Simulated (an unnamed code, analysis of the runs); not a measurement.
# linear Te chain: one bond drawn out

How fast does the current decay across a gap in a linear Te chain?

Method: DFT PBE, plane waves, PAW; relaxation of a chain's period, in the first sound run; inputs show where later runs differ, in the unnamed code.

Most raw output is cut from this account.

## 1. The structure

The cell holds 1 atom: 1 Te. Cell: a = 7.500 Å, b = 7.500 Å, c = 2.567 Å, α = 90.0°, β = 90.0°, γ = 90.0°. Vacuum lies along a and b. The structure's axis is c.

## 2. Relaxing the period

Band widths follow the bond lengths, so the chain is relaxed first. The atoms and the third cell vector are free; the box across stays fixed as vacuum. Moments are seeded so that a magnetic state can form if it lies lower. A Fermi-Dirac smearing is set since the result may be a metal. The pressure printed is a third of the stress's trace over the whole box, vacuum included; only the stress along the axis is relaxed.

input.yaml

```yaml
crystal:
  lattice:
    - [7.5, 0.0, 0.0]
    - [0.0, 7.5, 0.0]
    - [0.0, 0.0, 2.5668]
  atoms:
    - { symbol: Te, position: [0.5, 0.5, 0.0], spin: 0.3 }
magnetization:
  spin_polarized: true
kpoints:
  mp_grid: { grid: [1, 1, 32] }
scf:
  occupations: { method: fermi_dirac, width: 0.05 }
hamiltonian:
  xc: pbe
relax:
  cell: { fix: [a, b, alpha, beta, gamma] }
  max_steps: 60
```

Run with:

```
$ dft run input.yaml --threads 4 --pin off --max-ram 8192MiB --backend cpu --events-out ev --progress --plain --runs-dir out
```

Wall time 5.4 s (4 threads of Arm Neoverse V2, shared host); peak memory 0.42 GiB.

The steps of the relaxation:

```csv
step,energy less that of the first step (eV),largest force component (eV/Å),pressure (GPa),volume (Å³)
1,0.0000,0.0000,2.47,144.38
2,-0.1853,0.0000,0.70,151.42
3,-0.2015,0.0000,0.28,153.75
4,-0.2032,0.0000,0.12,154.83
5*,-0.2036,0.0000,0.12,154.83
```

Relaxation steps marked * repeat the geometry before them on a plane-wave basis chosen anew for their cell, so energy and pressure can jump there.

```csv
cell as run,before,after,change
c (Å),2.567,2.753,+7.2 %
```

The relaxed structure:

```cif
data_structure
_symmetry_space_group_name_H-M 'P 1'
_symmetry_Int_Tables_number 1
_cell_length_a 7.5000
_cell_length_b 7.5000
_cell_length_c 2.7525
_cell_angle_alpha 90.000
_cell_angle_beta 90.000
_cell_angle_gamma 90.000
_cell_volume 154.83
loop_
_atom_site_label
_atom_site_type_symbol
_atom_site_fract_x
_atom_site_fract_y
_atom_site_fract_z
_atom_site_occupancy
Te1 Te 0.50000 0.50000 0.00000 1
```

Numbers from this step:

```
energy at zero smearing    : -6979.3022 eV
cell length along the wire : 2.753 Å
```

The cell's length comes to 2.753 Å with no moment.

## 3. The perfect wire

This step: DFT PBE, plane waves, PAW; channels and complex bands of a perfect chain (unnamed code).

At the relaxed period the Bloch states of the perfect chain are found at each energy: those that move forward count the open channels, and those that decay describe how a disturbance dies away inside the wire itself. An energy step of 0.035 eV is under the 0.039 eV that the program asks for its thermal average at 300 K.

input.yaml

```yaml
crystal:
  lattice:
    - [7.5, 0.0, 0.0]
    - [0.0, 7.5, 0.0]
    - [0.0, 0.0, 2.7525237818]
  atoms:
    - { symbol: Te, position: [0.5, 0.5, 0.0] }
kpoints:
  mp_grid: { grid: [1, 1, 30] }
scf:
  occupations: { method: fermi_dirac, width: 0.05 }
hamiltonian:
  xc: pbe
output:
  transmission:
    e_range: [-2, 2]
    de: 0.035
    kmesh: [1, 1]
    reduced_basis: true
    leads: [[0, 0]]
```

It took 6.4 s on 4 threads; peak memory 0.45 GiB.

Numbers from this step:

* energy at zero smearing: -6979.3061 eV
* channels at the energy nearest the Fermi level, one spin: 3
* conductance of the lead as this run defines it: 3.000 G₀
* band gap: 0 eV

Open channels of the lead, one spin against energy, zero at the Fermi level:

energy (eV), open channels of the lead, one spin and a bar from the least value:
```
    -2.00       3.00 ##############################
    -1.90       3.00 ##############################
    -1.79       3.00 ##############################
    -1.69       3.00 ##############################
    -1.58       3.00 ##############################
    -1.48       3.00 ##############################
    -1.37       3.00 ##############################
    -1.23       3.00 ##############################
    -1.12       3.00 ##############################
    -1.02       3.00 ##############################
    -0.92       3.00 ##############################
    -0.81       3.00 ##############################
    -0.70       3.00 ##############################
    -0.60       3.00 ##############################
    -0.49       3.00 ##############################
    -0.39       3.00 ##############################
    -0.28       3.00 ##############################
    -0.18       3.00 ##############################
    -0.07       3.00 ##############################
    -0.01       3.00 ##############################
     0.07       3.00 ##############################
     0.17       3.00 ##############################
     0.28       3.00 ##############################
     0.38       3.00 ##############################
     0.48       3.00 ##############################
     0.59       3.00 ##############################
     0.69       3.00 ##############################
     0.80       1.00 
     0.91       1.00 
     1.01       1.00 
     1.11       1.00 
     1.22       1.00 
     1.36       1.00 
     1.47       1.00 
     1.57       1.00 
     1.68       1.00 
     1.78       1.00 
     1.89       1.00 
     1.99       1.00
```

The slowest values at each energy, most degenerate partners merged, listed up to 1.5 1/Å. The Im kz of the slowest decaying states by energy, zero at the Fermi level:

```csv
energy (eV),decay 1 (Å⁻¹),decay 2 (Å⁻¹),decay 3 (Å⁻¹),decay 4 (Å⁻¹)
-2.0000,1.22,1.37,1.50,1.50
-1.7550,1.20,1.35,1.47,1.48
-1.5100,1.17,1.33,1.45,1.46
-1.2650,1.14,1.30,1.43,1.44
-0.9850,1.11,1.27,1.40,1.41
-0.7400,1.08,1.25,1.38,1.39
-0.4950,1.05,1.22,1.35,1.37
-0.2500,1.01,1.19,1.33,1.35
-0.0050,0.981,1.16,1.30,1.33
0.2400,0.947,1.14,1.27,1.30
0.4850,0.912,1.11,1.25,1.28
0.7650,0.869,1.07,1.22,1.25
1.0100,0.134,0.831,1.04,1.19
1.2550,0.186,0.790,1.01,1.16
1.5000,0.220,0.747,0.976,1.13
1.7450,0.245,0.702,0.941,1.10
```

By hand: the program gives 4.1323 × 10^14 S/m² over the cell's cross-section of 56.25 Å² = 5.625 × 10^-19 m², so one cell conducts 2.324 × 10^-4 S. Divided by G0 = 2e²/h = 7.748 × 10^-5 S this is 3.00 G0, a resistance of 4.30 kΩ.

At the computed energy nearest the Fermi level there are 3 channels a spin, and the thermal average gives 3.00 G₀.

## 4. Transmission, stretch of the bond -0.2 Å

This step: DFT PBE, plane waves, PAW; transmission of a junction in a chain (unnamed code).

System of this step: linear Te chain. The cell holds 12 atoms: 12 Te. Cell: a = 7.500 Å, b = 7.500 Å, c = 32.830 Å, α = 90.0°, β = 90.0°, γ = 90.0°. Vacuum lies along a and b. The structure's axis is c.

The cell is now read as a scatterer between two semi-infinite leads, named by two sites one period apart. The scattering states in its self-consistent potential are matched to the leads' states at each energy. One point across is taken, as for a wire in vacuum.

input.yaml

```yaml
crystal:
  lattice:
    - [7.5, 0.0, 0.0]
    - [0.0, 7.5, 0.0]
    - [0.0, 0.0, 32.8302853821]
  atoms:
    - { symbol: Te, position: [0.5, 0.5, 0.0] }
    - { symbol: Te, position: [0.5, 0.5, 0.083840995] }
    - { symbol: Te, position: [0.5, 0.5, 0.167681989] }
    - { symbol: Te, position: [0.5, 0.5, 0.251522984] }
    - { symbol: Te, position: [0.5, 0.5, 0.335363979] }
    - { symbol: Te, position: [0.5, 0.5, 0.419204973] }
    - { symbol: Te, position: [0.5, 0.5, 0.496954032] }
    - { symbol: Te, position: [0.5, 0.5, 0.580795027] }
    - { symbol: Te, position: [0.5, 0.5, 0.664636021] }
    - { symbol: Te, position: [0.5, 0.5, 0.748477016] }
    - { symbol: Te, position: [0.5, 0.5, 0.832318011] }
    - { symbol: Te, position: [0.5, 0.5, 0.916159005] }
kpoints:
  mp_grid: { grid: [1, 1, 4] }
scf:
  occupations: { method: fermi_dirac, width: 0.05 }
hamiltonian:
  xc: pbe
output:
  transmission:
    e_range: [-2, 2]
    de: 0.035
    kmesh: [1, 1]
    reduced_basis: true
    leads: [[11, 0]]
  dos: { projected: true, e_range: [-4, 3] }
  write_potential: true
  write_density: true
  volumetric_format: npy
```

The job ended after 29 s (4 threads; peak memory 3.1 GiB).

Numbers from this step:

```
energy at zero smearing                                      : -83751.4924 eV
transmission at the energy nearest the Fermi level, one spin : 2.948
step of the lead's Hamiltonian                               : 15.2 meV
conductance of the junction                                  : 2.948 G₀
```

Transmission, one spin against energy, zero at the Fermi level:

| energy (eV) | transmission, one spin |
| --- | --- |
| -2.000 | 2.52 |
| -1.790 | 2.72 |
| -1.615 | 2.77 |
| -1.405 | 2.81 |
| -1.195 | 2.85 |
| -0.985 | 2.87 |
| -0.810 | 2.88 |
| -0.600 | 2.90 |
| -0.390 | 2.92 |
| -0.215 | 2.94 |
| -0.005 | 2.95 |
| 0.030 | 2.95 |
| 0.205 | 2.94 |
| 0.415 | 2.91 |
| 0.590 | 2.86 |
| 0.800 | 0.968 |
| 1.010 | 0.967 |
| 1.185 | 0.966 |
| 1.395 | 0.966 |
| 1.605 | 0.965 |
| 1.815 | 0.964 |

Open channels of the lead, one spin against energy, zero at the Fermi level:

| energy (eV) | open channels of the lead, one spin |
| --- | --- |
| -2.000 | 3 |
| -1.790 | 3 |
| -1.615 | 3 |
| -1.405 | 3 |
| -1.195 | 3 |
| -0.985 | 3 |
| -0.810 | 3 |
| -0.600 | 3 |
| -0.390 | 3 |
| -0.215 | 3 |
| -0.005 | 3 |
| 0.205 | 3 |
| 0.415 | 3 |
| 0.590 | 3 |
| 0.800 | 1 |
| 1.010 | 1 |
| 1.185 | 1 |
| 1.395 | 1 |
| 1.605 | 1 |
| 1.815 | 1 |

Projected DOS an atom over height of the atomic layer and energy from the Fermi level. Layers: Te Te Te Te Te Te Te Te Te Te Te Te (hydrogen named only where alone); broadened by a Gaussian of 0.15 eV, since few k-points sample the long cell.

Ten even steps from '0' (0.06 states/eV) to '9' (3.48 states/eV), each cell a mean:
```
000000000000
000000000000
111122221111
433334433334
333322223333
223222222322
222222222222
222222222222
232222222232
222221122222
223232232322
223231132322
333342243333
443442244344
556642246655
666534435666
211139931112
000013310000
000000000000
000000000000
000000000000
000000000000
```
Columns: height of the atomic layer (Å) from 5.5e-9 to 30.1; rows upwards: energy from the Fermi level (eV) from -3.98 to 1.47.

By hand: the program gives 4.0605 × 10^14 S/m² over the cell's cross-section of 56.25 Å² = 5.625 × 10^-19 m², so one cell conducts 2.284 × 10^-4 S. Divided by G0 = 2e²/h = 7.748 × 10^-5 S this is 2.95 G0, a resistance of 4.38 kΩ.

The conductance is 2.95 G₀, with 3 channels a spin open in the lead. The lead's Hamiltonian steps by 15.2 meV, which the program lets pass, though it counts in the error estimate.

## 5. Transmission between the leads, stretch of the bond 0.3 Å

The bond is now opened by 0.3 Å, the other bonds kept.

The cell differs from the one that the last finished run ended in (c 32.830 → 33.330 Å).

input.yaml, the sections that differ from step 4:

```yaml
crystal:
  lattice:
    - [7.5, 0.0, 0.0]
    - [0.0, 7.5, 0.0]
    - [0.0, 0.0, 33.3302853821]
  atoms:
    - { symbol: Te, position: [0.5, 0.5, 0.0] }
    - { symbol: Te, position: [0.5, 0.5, 0.082583265] }
    - { symbol: Te, position: [0.5, 0.5, 0.165166529] }
    - { symbol: Te, position: [0.5, 0.5, 0.247749794] }
    - { symbol: Te, position: [0.5, 0.5, 0.330333059] }
    - { symbol: Te, position: [0.5, 0.5, 0.412916324] }
    - { symbol: Te, position: [0.5, 0.5, 0.504500412] }
    - { symbol: Te, position: [0.5, 0.5, 0.587083676] }
    - { symbol: Te, position: [0.5, 0.5, 0.669666941] }
    - { symbol: Te, position: [0.5, 0.5, 0.752250206] }
    - { symbol: Te, position: [0.5, 0.5, 0.834833471] }
    - { symbol: Te, position: [0.5, 0.5, 0.917416735] }
# kpoints, scf, hamiltonian, output: as in step 4
```

Wall time 34 s (4 threads); peak memory 3.2 GiB.

This step gave:

```
energy at zero smearing                                      : -83751.5220 eV
transmission at the energy nearest the Fermi level, one spin : 2.850
step of the lead's Hamiltonian                               : 27.5 meV
conductance of the junction                                  : 2.849 G₀
```

The transmission, one spin by energy, zero at the Fermi level:

energy (eV), transmission, one spin and a bar from the least value:
```
    -2.00       1.50 #########
    -1.90       1.70 ############
    -1.79       1.89 ###############
    -1.69       2.04 #################
    -1.58       2.14 ###################
    -1.48       2.23 ####################
    -1.37       2.31 #####################
    -1.23       2.40 #######################
    -1.12       2.47 ########################
    -1.02       2.52 #########################
    -0.92       2.56 #########################
    -0.81       2.59 ##########################
    -0.70       2.62 ##########################
    -0.60       2.65 ###########################
    -0.49       2.69 ###########################
    -0.39       2.73 ############################
    -0.28       2.78 #############################
    -0.18       2.81 #############################
    -0.07       2.84 ##############################
    -0.01       2.85 ##############################
     0.07       2.85 ##############################
     0.17       2.84 ##############################
     0.28       2.80 #############################
     0.38       2.74 ############################
     0.48       2.65 ###########################
     0.59       2.58 ##########################
     0.69       2.44 ########################
     0.80       0.93 
     0.91       0.93 
     1.01       0.93 
     1.11       0.93 
     1.22       0.93 
     1.36       0.93 
     1.47       0.93 
     1.57       0.93 
     1.68       0.93 
     1.78       0.93 
     1.89       0.93 
     1.99       0.93
```

Projected DOS an atom over height of the atomic layer and energy from the Fermi level. Layers: Te Te Te Te Te Te Te Te Te Te Te Te (hydrogen named only where alone); broadened by a Gaussian of 0.15 eV, since few k-points sample the long cell.

Values in states/eV, 22 rows by 12 columns, each cell a mean:
```
0.07 0.08 0.07 0.09 0.06 0.09 0.09 0.06 0.09 0.07 0.08 0.07
0.14 0.19 0.11 0.20 0.10 0.19 0.19 0.10 0.20 0.11 0.19 0.14
0.68 0.72 0.63 0.63 0.48 0.52 0.52 0.48 0.63 0.63 0.72 0.68
1.41 1.53 1.59 1.53 1.36 1.26 1.26 1.36 1.53 1.59 1.53 1.41
1.12 1.14 1.21 1.34 1.41 1.38 1.38 1.41 1.34 1.21 1.14 1.12
1.14 0.95 0.79 0.97 1.23 1.27 1.27 1.23 0.97 0.79 0.95 1.14
0.81 1.12 0.92 0.70 1.00 1.24 1.24 1.00 0.70 0.92 1.12 0.81
0.83 0.95 0.99 0.72 0.87 1.21 1.21 0.87 0.72 0.99 0.95 0.83
1.11 0.73 1.22 0.96 0.76 1.40 1.40 0.76 0.96 1.22 0.73 1.11
0.89 0.97 0.75 1.17 0.55 1.33 1.33 0.55 1.17 0.75 0.97 0.89
0.94 1.17 0.74 1.33 0.61 1.49 1.49 0.61 1.33 0.74 1.17 0.94
1.05 1.05 0.99 1.20 0.78 1.51 1.51 0.78 1.20 0.99 1.05 1.05
1.35 0.98 1.70 0.90 1.30 1.72 1.72 1.30 0.90 1.70 0.98 1.35
1.30 1.62 1.52 0.82 1.93 1.60 1.60 1.93 0.82 1.52 1.62 1.30
2.05 1.84 1.56 2.17 2.69 1.35 1.35 2.69 2.17 1.56 1.84 2.05
2.21 2.17 2.32 2.66 2.14 0.78 0.78 2.14 2.66 2.32 2.17 2.21
0.88 0.92 0.87 0.76 0.57 0.29 0.29 0.57 0.76 0.87 0.92 0.88
0.20 0.28 0.24 0.16 0.19 0.26 0.26 0.19 0.16 0.24 0.28 0.20
0.10 0.16 0.15 0.08 0.12 0.18 0.18 0.12 0.08 0.15 0.16 0.10
0.15 0.10 0.08 0.13 0.16 0.12 0.12 0.16 0.13 0.08 0.10 0.15
0.27 0.16 0.14 0.23 0.28 0.22 0.22 0.28 0.23 0.14 0.16 0.27
0.31 0.21 0.15 0.21 0.30 0.32 0.32 0.30 0.21 0.15 0.21 0.31
```
Columns: height of the atomic layer (Å) from 5.6e-9 to 30.6 (not evenly spaced); rows upwards: energy from the Fermi level (eV) from -3.98 to 1.47.

The conductance is 2.85 G₀, with 3 channels a spin open in the lead. The conductance is 0.97 times that of the last run that gave one. The lead's Hamiltonian steps by 27.5 meV, which the program calls too much for a lead.

## 6. Landauer integrals

This step: Landauer integrals over the computed T(E), interpolated linearly between its energies (analysis of the runs above).

Conductance and thermopower are moments of T(E) over the thermal window; sliding the window along E stands for a gate that leaves T(E) rigid.

This step gave:

- conductance at 300 K, interpolated from T(E): 2.849 G₀
- thermopower at 300 K: -0.2089 μV/K
- Lorenz number over L0: 0.9975

T(E) held rigid; rough near sharp steps of T(E). The conductance at 300 K by shift of the leads' level:

```csv
shift of the leads' level (eV),conductance at 300 K (G₀)
-1.65,2.07
-1.55,2.17
-1.45,2.25
-1.40,2.28
-1.30,2.36
-1.20,2.42
-1.10,2.48
-1.05,2.51
-0.95,2.55
-0.85,2.58
-0.75,2.61
-0.65,2.64
-0.60,2.65
-0.50,2.69
-0.40,2.73
-0.30,2.77
-0.20,2.81
-0.15,2.82
-0.05,2.84
0.05,2.85
0.15,2.84
0.20,2.83
0.30,2.79
0.40,2.72
0.50,2.64
0.60,2.56
0.65,2.41
0.75,1.23
0.85,0.936
0.95,0.928
1.05,0.928
1.10,0.928
1.20,0.928
1.30,0.927
1.40,0.927
1.45,0.927
1.55,0.927
1.65,0.926
```

T(E) held rigid; rough near sharp steps of T(E). Thermopower at 300 K against shift of the leads' level:

shift of the leads' level (eV), thermopower at 300 K (μV/K) and a bar from the least value:
```
    -1.65       -3.9 
    -1.55       -2.9 #
    -1.40       -2.4 #
    -1.30       -2.2 #
    -1.20       -1.9 #
    -1.10       -1.6 #
    -0.95       -1.1 #
    -0.85       -0.8 ##
    -0.75       -0.8 ##
    -0.65       -0.8 ##
    -0.50       -1.0 #
    -0.40       -1.1 #
    -0.30       -1.0 #
    -0.15       -0.7 ##
    -0.05       -0.4 ##
     0.05        0.0 ##
     0.15        0.5 ##
     0.30        1.4 ###
     0.40        2.0 ###
     0.50        2.2 ###
     0.65       18.7 ############
     0.75       53.2 ##############################
     0.85        4.6 ####
     0.95        0.2 ##
     1.10        0.0 ##
     1.20        0.0 ##
     1.30        0.0 ##
     1.40        0.0 ##
     1.55        0.0 ##
     1.65        0.0 ##
```

The two levels move by half the bias each and T(E) is held rigid. The current from the zero-bias T(E) by bias:

```
bias (V)  current from the zero-bias T(E) (μA)
   0.000                                     0
   0.100                                  22.1
   0.200                                  44.1
   0.300                                  66.1
   0.400                                  88.0
   0.500                                   110
   0.600                                   131
   0.700                                   153
   0.800                                   174
   0.900                                   195
   1.000                                   216
   1.100                                   236
   1.200                                   257
   1.300                                   277
   1.400                                   295
   1.500                                   311
   1.600                                   326
   1.700                                   339
   1.800                                   353
   1.900                                   366
   2.000                                   380
```

By hand, Mott's formula: S = −(π²k²T/3e) d ln T/dE, and π²k²T/3e = 7.33 μV/K × eV at 300 K. The computed T is 2.84 at -0.075 eV and 2.85 at +0.065 eV, so d ln T/dE ≈ 0.0319 per eV and S ≈ -0.234 μV/K, against -0.209 from the integrals.

The thermopower is -0.209 μV/K. The Lorenz ratio is 1.00, where the Wiedemann-Franz law gives 1. Moving the level by up to 0.1 eV either way gives -0.57 to 0.22 μV/K.

(Continued in part 2 of 3.)

[Logs are printed without paths, hosts, clocks, repeated set-up lines and the standing remarks that a program may print on its own settings, such as how far it seeks lower states.]

[Hosts, paths, dates, database ids (printed as entryN), source tags and the programs' standing remarks are cut or masked in the printed files.]
